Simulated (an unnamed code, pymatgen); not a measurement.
# SiSn4Bi: how the pattern answers strain component yz (engineering shear)

Space group Immm (no. 71), a = 3.7482 Å, b = 7.7670 Å, c = 11.4223 Å.

| site | atom | x | y | z |
| --- | --- | --- | --- | --- |
| 2a | Bi | 0 | 0 | 0 |
| 8l | Sn | 1/2 | 0.7077 | 0.1378 |
| 2d | Si | 0 | 1/2 | 0 |

The structure is made up (other elements in a known structure type) and was relaxed with DFT (r2SCAN) in that symmetry; it need not be stable.

The pattern is calculated, not measured: kinematic powder X-ray diffraction, neutral independent atoms without anomalous dispersion, Lorentz-polarisation factor of an unpolarised beam without monochromator (pymatgen; no thermal factor). The library's third form-factor coefficient of Sn was corrected from 2.118 to 2.78.

Radiation: X-rays of λ = 0.6887 Å; lines of intensity 1 or more. The frame has x along a, y in the ab plane and z along c*. The series: strain component yz (engineering shear), fractional coordinates held.

Lines within 0.002° are merged and each list is scaled to its strongest, cut at its first lines and, in the strained lists, at 1. Unstrained pattern:

| 2θ (°) | d (Å) | I | hkl |
| --- | --- | --- | --- |
| 6.147 | 6.4228 | 12.5 | 011 |
| 6.913 | 5.7111 | 15.5 | 002 |
| 10.174 | 3.8835 | 8.2 | 020 |
| 11.097 | 3.5614 | 2.4 | 101 |
| 11.562 | 3.4187 | 30.6 | 013 |
| 11.710 | 3.3757 | 33.7 | 110 |
| 12.311 | 3.2114 | 29.8 | 022 |
| 13.611 | 2.9060 | 12.7 | 112 |
| 13.852 | 2.8556 | 5.8 | 004 |
| 14.814 | 2.6711 | 86.0 | 103 |
| 15.077 | 2.6248 | 100.0 | 121 |
| 15.677 | 2.5250 | 28.7 | 031 |
| 17.217 | 2.3006 | 54.9 | 024 |
| 18.004 | 2.2008 | 3.2 | 123 |
| 18.080 | 2.1916 | 6.4 | 015 |
| 18.511 | 2.1409 | 1.4 | 033 |
| 18.605 | 2.1302 | 2.9 | 130 |
| 19.870 | 1.9959 | 10.6 | 132 |
| 20.335 | 1.9507 | 15.4 | 105 |
| 20.430 | 1.9418 | 9.7 | 040 |
| 20.842 | 1.9037 | 8.7 | 006 |
| 21.175 | 1.8741 | 20.2 | 200 |

Strain +0.003: cell a = 3.7482 Å, b = 7.7670 Å, c = 11.4223 Å, α = 89.83°, β = 90.00°, γ = 90.00°; space group C2/m.

| 2θ (°) | I | hkl |
| --- | --- | --- |
| 6.138 | 7.3 | 011 |
| 6.155 | 7.3 | 0 1 -1 |
| 6.913 | 18.0 | 002 |
| 10.174 | 9.6 | 020 |
| 11.097 | 2.8 | 101 |
| 11.548 | 17.9 | 013 |
| 11.576 | 17.8 | 0 1 -3 |
| 11.710 | 39.2 | 110 |
| 12.294 | 17.4 | 022 |
| 12.328 | 17.3 | 0 2 -2 |
| 13.603 | 7.4 | 112 |
| 13.618 | 7.3 | 1 1 -2 |
| 13.852 | 6.8 | 004 |
| 14.814 | 100.0 | 103 |
| 15.070 | 58.2 | 121 |
| 15.084 | 58.1 | 1 2 -1 |
| 15.667 | 16.7 | 031 |
| 15.687 | 16.6 | 0 3 -1 |
| 17.192 | 32.1 | 024 |
| 17.242 | 31.8 | 0 2 -4 |
| 17.986 | 1.9 | 123 |
| 18.022 | 1.9 | 1 2 -3 |
| 18.065 | 3.7 | 015 |
| 18.095 | 3.7 | 0 1 -5 |
| 18.605 | 3.4 | 130 |
| 19.853 | 6.2 | 132 |

Strain +0.015: cell a = 3.7482 Å, b = 7.7672 Å, c = 11.4226 Å, α = 89.14°, β = 90.00°, γ = 90.00°; space group C2/m.

| 2θ (°) | I | hkl |
| --- | --- | --- |
| 6.104 | 7.4 | 011 |
| 6.190 | 7.2 | 0 1 -1 |
| 6.914 | 18.0 | 002 |
| 10.175 | 9.6 | 020 |
| 11.097 | 2.8 | 101 |
| 11.494 | 18.1 | 013 |
| 11.631 | 17.6 | 0 1 -3 |
| 11.710 | 39.2 | 110 |
| 12.226 | 17.6 | 022 |
| 12.398 | 17.1 | 0 2 -2 |
| 13.572 | 7.4 | 112 |
| 13.650 | 7.3 | 1 1 -2 |
| 13.853 | 6.8 | 004 |
| 14.815 | 100.0 | 103 |
| 15.042 | 58.5 | 121 |
| 15.113 | 57.8 | 1 2 -1 |
| 15.627 | 16.8 | 031 |
| 15.729 | 16.5 | 0 3 -1 |
| 17.094 | 32.6 | 024 |
| 17.342 | 31.3 | 0 2 -4 |
| 17.915 | 1.9 | 123 |
| 18.007 | 3.7 | 015 |
| 18.094 | 1.8 | 1 2 -3 |
| 18.155 | 3.7 | 0 1 -5 |
| 18.606 | 3.4 | 130 |
| 19.790 | 6.2 | 132 |

At strain +0.015, 121 at 15.077° splits into 15.042° (121) and 15.113° (1 2 -1); 103 at 14.814° hardly moves; 024 at 17.217° splits into 17.094° (024) and 17.342° (0 2 -4); 110 at 11.710° hardly moves. The symmetry falls from Immm to C2/m. A line shifts by Δ(2θ) = −2 tan θ Δd/d, more at high angle for equal Δd/d.

Q: Which strain, of the same component and sign, gives the pattern below?

| 2θ (°) | I |
| --- | --- |
| 6.124 | 7.3 |
| 6.170 | 7.2 |
| 6.914 | 18.0 |
| 10.174 | 9.6 |
| 11.097 | 2.8 |
| 11.525 | 18.0 |
| 11.599 | 17.7 |
| 11.710 | 39.2 |
| 12.265 | 17.5 |
| 12.357 | 17.2 |
| 13.590 | 7.4 |
| 13.631 | 7.3 |
| 13.853 | 6.8 |
| 14.814 | 100.0 |
| 15.058 | 58.4 |
| 15.096 | 58.0 |
| 15.650 | 16.8 |
| 15.704 | 16.6 |

The line 0 2 -2 stands at 12.328° for +0.003 and 12.398° for +0.015. Here it is at 12.357°, which interpolates to +0.0080. Strain +0.008; cell a = 3.7482 Å, b = 7.7671 Å, c = 11.4223 Å, α = 89.54°, β = 90.00°, γ = 90.00°.

Measured cost of this study's runs, whether or not they are used above (SiSn4Bi), all on 4 threads of Intel Xeon Platinum 8488C (Sapphire Rapids), shared host:

| program | run | level | atoms | k-mesh | cutoff | runs | wall time |
| --- | --- | --- | --- | --- | --- | --- | --- |
| pymatgen | X-ray powder pattern | – | – | – | – | 4 | 1.3 to 1.8 s each |
| unnamed code | cell relaxation | r2SCAN | 6 | 8×8×8 | 500 eV | 1 | 2.1 min |

[A formula made up here can match a known compound.]
